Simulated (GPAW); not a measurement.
## O K-edge XANES of Ag2PdO2 (Immm)

Aim: the dependence of the O K near-edge features of Ag2PdO2 (Immm) on volume.

Method: X-ray absorption from dipole matrix elements to empty bands, plane-wave PAW LDA, in GPAW 26.7.0.

**1. The starting structure**

Symmetry: Immm, No. 71, orthorhombic system. Conventional cell: a = 3.008 Å, b = 4.555 Å, c = 9.898 Å, α = 90.00°, β = 90.00°, γ = 90.00°. Nearest to Ag lie 4 O at 2.28 to 2.65 Å. Nearest to Pd lie 4 O at 2.03 Å. O has 2 Pd at 2.03 Å and 4 Ag at 2.28 to 2.65 Å nearest. Farther neighbours and most contacts between anions are not listed.

**2. The field without a hole**

The ground state comes first: it tells whether the system has a gap, which decides how the excited electron is treated.

Input file scf.py:

```python
import numpy as np
from ase import Atoms
from ase.parallel import parprint, paropen
from gpaw import GPAW, PW, FermiDirac, Mixer, MixerDif, setup_paths
from gpaw.test import gen
setup_paths.insert(0, '.')
gen('O', name='nch1s', xcname='LDA', corehole=(1, 0, 0), write_xml=True)
from gpaw.mpi import world
world.barrier()

atoms = Atoms('Ag2PdO2',
    cell=[[-1.504015, 2.277615, 4.94885],
     [1.504015, -2.277615, 4.94885],
     [1.504015, 2.277615, -4.94885]],
    scaled_positions=[[0.64242, 0.64242, 0],
     [0.35758, 0.35758, 0],
     [0, 0, 0],
     [0.1373, 0.6373, 0.5],
     [0.8627, 0.3627, 0.5]],
    pbc=True)
atoms.calc = calc = GPAW(legacy_gpaw=True, mode=PW(500), xc='LDA', setups={3: 'nch1s'},
    kpts={'size': (8, 8, 8), 'gamma': True}, occupations=FermiDirac(0.05),
    charge=0, mixer=Mixer(0.1, 5, 50), maxiter=150,
    convergence={'density': 0.0001}, txt='scf.txt')
energy = atoms.get_potential_energy() + calc.get_reference_energy()
ef = calc.get_fermi_level()
out = dict(energy=energy, fermi=ef, forces=atoms.get_forces().tolist())
parprint(f'all-electron energy {energy:.4f} eV, Fermi level {ef:.4f} eV')
ev = np.array([[calc.get_eigenvalues(k, s) for k in range(len(calc.get_ibz_k_points()))] for s in range(calc.get_number_of_spins())])
out['homo'], out['lumo'], out['counts'] = ev[ev < ef].max(), ev[ev > ef].min(), sorted(set((ev < ef).sum((0, 2)).tolist()))
out['filled'] = (ev[:, 0] < ef).sum(1).tolist()
import json
with paropen('out.json', 'w') as f:
    json.dump(out, f)
```

On the command line:

```
$ OMP_NUM_THREADS=1 mpirun -n 2 gpaw python scf.py
```

Numbers of over 12 decimals in the logs are rounded to 6 here.

What it wrote:

```text
Input parameters:
  convergence: {density: 0.0001}
  kpts: {gamma: True,
         size: (8, 8, 8)}
  maxiter: 150
  mixer: {backend: pulay,
          beta: 0.1,
          method: separate,
          nmaxold: 5,
          weight: 50}
  mode: {ecut: 500.0,
         name: pw}
  occupations: {fixmagmom: False,
                name: fermi-dirac,
                width: 0.05}
  setups: {3: nch1s}

Initialize ...

[... PAW data sets ...]

Reference energy: -430082.958741  # eV

Spin-paired calculation

[... convergence settings ...]
Symmetries present (total): 4
  [... symmetry matrices ...]

512 k-points: 8 x 8 x 8 Monkhorst-Pack grid + [1/16,1/16,1/16]
95 k-points in the irreducible part of the Brillouin zone
       k-points in crystal coordinates                weights
   0:     0.00000000    0.00000000    0.00000000          1/512
   1:     0.12500000   -0.12500000   -0.12500000          2/512
   2:     0.12500000   -0.12500000    0.00000000          4/512
   3:     0.12500000   -0.12500000    0.12500000          2/512
   4:     0.12500000    0.00000000   -0.12500000          4/512
   5:     0.12500000    0.00000000    0.00000000          4/512
   6:     0.12500000    0.12500000   -0.12500000          2/512
   7:     0.25000000   -0.25000000   -0.25000000          2/512
   8:     0.25000000   -0.25000000   -0.12500000          4/512
   9:     0.25000000   -0.25000000    0.00000000          4/512
          ...
  94:     0.50000000    0.50000000    0.50000000          1/512

Wave functions: Plane wave expansion
  Cutoff energy: 500.000 eV
  Number of coefficients (min, max): 1702, 1741
  Pulay-stress correction: 0.000000 eV/Ang^3 (de/decut=0.000000)
  Using FFTW library
  Wavefunction extrapolation:
    Improved wavefunction reuse through dual PAW basis

Occupation numbers: Fermi-Dirac:
  width: 0.0500  # eV

Eigensolver
   Davidson(niter=2)

Densities:
  Coarse grid: 30*30*30 grid
  Fine grid: 60*60*60 grid
  Total Charge: 0.000000

Density mixing:
  Method: separate
  Backend: pulay
  Linear mixing parameter: 0.1
  old densities: 5
  Width of damping distribution: 1.1
  Damping of long wavelength oscillations: 50

[... Hamiltonian set-up ...]
Number of atoms: 5
Number of atomic orbitals: 44
Number of bands in calculation: 42
Number of valence electrons: 62
Bands to converge: occupied

... initialized

Initializing position-dependent things.

Density initialized from atomic densities
Creating initial wave functions:
  42 bands from LCAO basis set

       Ag

         O

       Ag

           O
       Pd

Atomic positions and initial magnetic moments

Positions:
   0 Ag    -0.000000   -0.000000    6.358480    ( 0.0000,  0.0000,  0.0000)
   1 Ag     0.000000   -0.000000    3.539220    ( 0.0000,  0.0000,  0.0000)
   2 Pd     0.000000    0.000000    0.000000    ( 0.0000,  0.0000,  0.0000)
   3 O      1.504015    0.000000    1.358954    ( 0.0000,  0.0000,  0.0000)
   4 O      0.000000    2.277615    3.589896    ( 0.0000,  0.0000,  0.0000)

Unit cell:
           periodic     x           y           z      points  spacing
  1. axis:    yes   -1.504015    2.277615    4.948850    30     0.1379
  2. axis:    yes    1.504015   -2.277615    4.948850    30     0.0959
  3. axis:    yes    1.504015    2.277615   -4.948850    30     0.0837

  Lengths:   5.651611   5.651611   5.651611
  Angles:  149.132798 132.467936  57.755303

Effective grid spacing dv^(1/3) = 0.1359

iter:   1   -32.234317
iter:   2   -26.637358   -1.06  -1.24
iter:   3   -25.280481   -1.35  -1.44
iter:   4   -25.088297   -2.18  -1.65
iter:   5   -24.997629   -2.40  -1.81
iter:   6   -24.942331   -2.47  -2.17
iter:   7   -24.934403   -3.47  -2.62
iter:   8   -24.929196c  -3.83  -2.75
iter:   9   -24.928719c  -4.74  -3.18
iter:  10   -24.928704c  -5.54  -3.30
iter:  11   -24.928623c  -5.53  -3.40
iter:  12   -24.928617c  -6.40  -3.82
iter:  13   -24.928612c  -6.61  -3.96
iter:  14   -24.928612c  -7.26  -4.40c
iter:  15   -24.928612c  -7.52c -4.50c

Converged after 15 iterations.

Dipole moment: (0.000000, -0.000000, -0.000000) |e|*Ang

Energy contributions relative to reference atoms: (reference = -430082.958741)

Kinetic:         +8.543592
Potential:      -13.834808
External:        +0.000000
XC:             -19.477394
Entropy (-ST):   -0.004300
Local:           -0.157851
SIC:             +0.000000
--------------------------
Free energy:    -24.930762
Extrapolated:   -24.928612

Showing only first 2 kpts
 Kpt  Band  Eigenvalues  Occupancy
  0    29      4.85674    2.00000
  0    30      5.89316    2.00000
  0    31      6.56731    1.82336
  0    32      8.54448    0.00000

  1    29      5.38570    2.00000
  1    30      5.39985    2.00000
  1    31      7.65135    0.00000
  1    32      7.88480    0.00000

Fermi level: 6.68403

No gap
No difference between direct/indirect transitions

Forces in eV/Ang:
  0 Ag    0.00000    0.00000   -0.15877
  1 Ag    0.00000    0.00000    0.15877
  2 Pd    0.00000    0.00000   -0.00000
  3 O     0.00000    0.00000    0.01892
  4 O     0.00000    0.00000   -0.01892
Scalar-relativistic atomic LDA calculation for O (Oxygen, Z=8)
Core hole in 1s state (1s occupation: 2.0)
300 radial gridpoints.
|------------------------------------------------|
|------------------------------------------------|
[... the atom generator's iteration count ...]

Energy contributions:
-------------------------
Kinetic:      +74.266897
XC:            -7.772280
Potential:   -141.018865
-------------------------
Total:        -74.524248

state      eigenvalue         ekin         rmax
-----------------------------------------------
1s^2.0 :   -18.772897    28.821965        0.130
2s^2.0 :    -0.872866     3.204810        0.874
2p^4.0 :    -0.337925     2.553337        0.813
-----------------------------------------------
(units: Bohr and Hartree)

Generating PAW setup
Kinetic energy of the core from tauc = 57.689706
Cutoffs:
rc(s)=1.300
rc(p)=1.130
rc(d)=1.170
rc(vbar)=1.300
rc(comp)=1.260
rc(nct)=1.300

Kinetic energy of the core states: 57.643930
Charge: 0.0
Core electrons: 2.0
Valence electrons: 6.0
Pseudo-core charge: 0.000776
Shape function alpha=6.299
Pseudo-electron charge 5.666261
state    eigenvalue         norm
--------------------------------
2s(2) :    -0.872866     1.079797
*s    :     0.127134
2p(4) :    -0.337925     0.876472
*p    :     0.662075
*d    :     0.000000
--------------------------------

Diagonalizing with gridspacing h=0.050

state   all-electron     PAW
-------------------------------
2s:      -0.872866    -0.873954
2p:      -0.337925    -0.341740
*d:                    0.050276
*f:                    0.077289
-------------------------------
all-electron energy -430107.8874 eV, Fermi level 6.6840 eV
```

It took 1.9 min on 2 MPI ranks of Arm Neoverse V2, shared host; peak memory 0.32 GiB; 3.7 min of CPU time.

The mesh shows no gap, so the system is treated as a metal and the core electron is put at the Fermi level (neutral cell).

**3. Supercell without a hole, the energy reference**

The photon energy needs a difference of total energies, so the cell and mesh of the coming hole run are first run without a hole.

scf.py, as its differences from that of step 2:

```diff
@@ -10,14 +10,19 @@
 
-atoms = Atoms('Ag2PdO2',
-    cell=[[-1.504015, 2.277615, 4.94885],
-     [1.504015, -2.277615, 4.94885],
-     [1.504015, 2.277615, -4.94885]],
-    scaled_positions=[[0.64242, 0.64242, 0],
-     [0.35758, 0.35758, 0],
+atoms = Atoms('Ag4Pd2O4',
+    cell=[[3.00803, -4.55523, 0],
+     [3.00803, 4.55523, 0],
+     [-1.504015, 2.277615, 4.94885]],
+    scaled_positions=[[0.64242, 0, 0.28484],
+     [0.14242, 0.5, 0.28484],
+     [0.35758, 0, 0.71516],
+     [0.85758, 0.5, 0.71516],
      [0, 0, 0],
-     [0.1373, 0.6373, 0.5],
-     [0.8627, 0.3627, 0.5]],
+     [0.5, 0.5, 0],
+     [0.3873, 0.25, 0.2746],
+     [0.8873, 0.75, 0.2746],
+     [0.1127, 0.25, 0.7254],
+     [0.6127, 0.75, 0.7254]],
     pbc=True)
-atoms.calc = calc = GPAW(legacy_gpaw=True, mode=PW(500), xc='LDA', setups={3: 'nch1s'},
-    kpts={'size': (8, 8, 8), 'gamma': True}, occupations=FermiDirac(0.05),
+atoms.calc = calc = GPAW(legacy_gpaw=True, mode=PW(500), xc='LDA', setups={6: 'nch1s'},
+    kpts={'size': (4, 3, 4), 'gamma': True}, occupations=FermiDirac(0.1),
     charge=0, mixer=Mixer(0.1, 5, 50), maxiter=150,
```

What it wrote:

```text
Input parameters:
  convergence: {density: 0.0001}
  kpts: {gamma: True,
         size: (4, 3, 4)}
  maxiter: 150
  mixer: {backend: pulay,
          beta: 0.1,
          method: separate,
          nmaxold: 5,
          weight: 50}
  mode: {ecut: 500.0,
         name: pw}
  occupations: {fixmagmom: False,
                name: fermi-dirac,
                width: 0.1}
  setups: {6: nch1s}

Initialize ...

[...]
2s(2) :    -0.872866     1.079797
*s    :     0.127134
2p(4) :    -0.337925     0.876472
*p    :     0.662075
*d    :     0.000000
--------------------------------

Diagonalizing with gridspacing h=0.050

state   all-electron     PAW
-------------------------------
2s:      -0.872866    -0.873954
2p:      -0.337925    -0.341740
*d:                    0.050276
*f:                    0.077289
-------------------------------
all-electron energy -860215.7688 eV, Fermi level 6.7432 eV
[key lines of the parts left out:]
Converged after 16 iterations.
Dipole moment: (-0.000000, 0.000000, 0.000000) |e|*Ang
Free energy:    -49.871155
Fermi level: 6.74316
```

Elapsed: 97 s, on 2 MPI ranks; peak memory 0.34 GiB.

Reference energy: -860215.769 eV with the cores included.

[end of part 1 of 3]

[Banner, clock and machine lines of the logs are left out without a mark of their own.]

[Logs are printed without paths, hosts, clocks, repeated set-up lines and the standing remarks that a program may print on its own settings, such as how far it seeks lower states.]

[Hosts, paths, dates, database ids (printed as entryN), source tags and the programs' standing remarks are cut or masked in the printed files.]

[Lists of maxima count a maximum above −3 eV only where it reaches 4 % of the highest in the window and stands out from its surroundings by 2 % of it (1.5 % where it reaches 55 %); shoulders and weaker maxima are passed over, and of the rest the first, up to two pre-edge ones and the few strongest are named.]
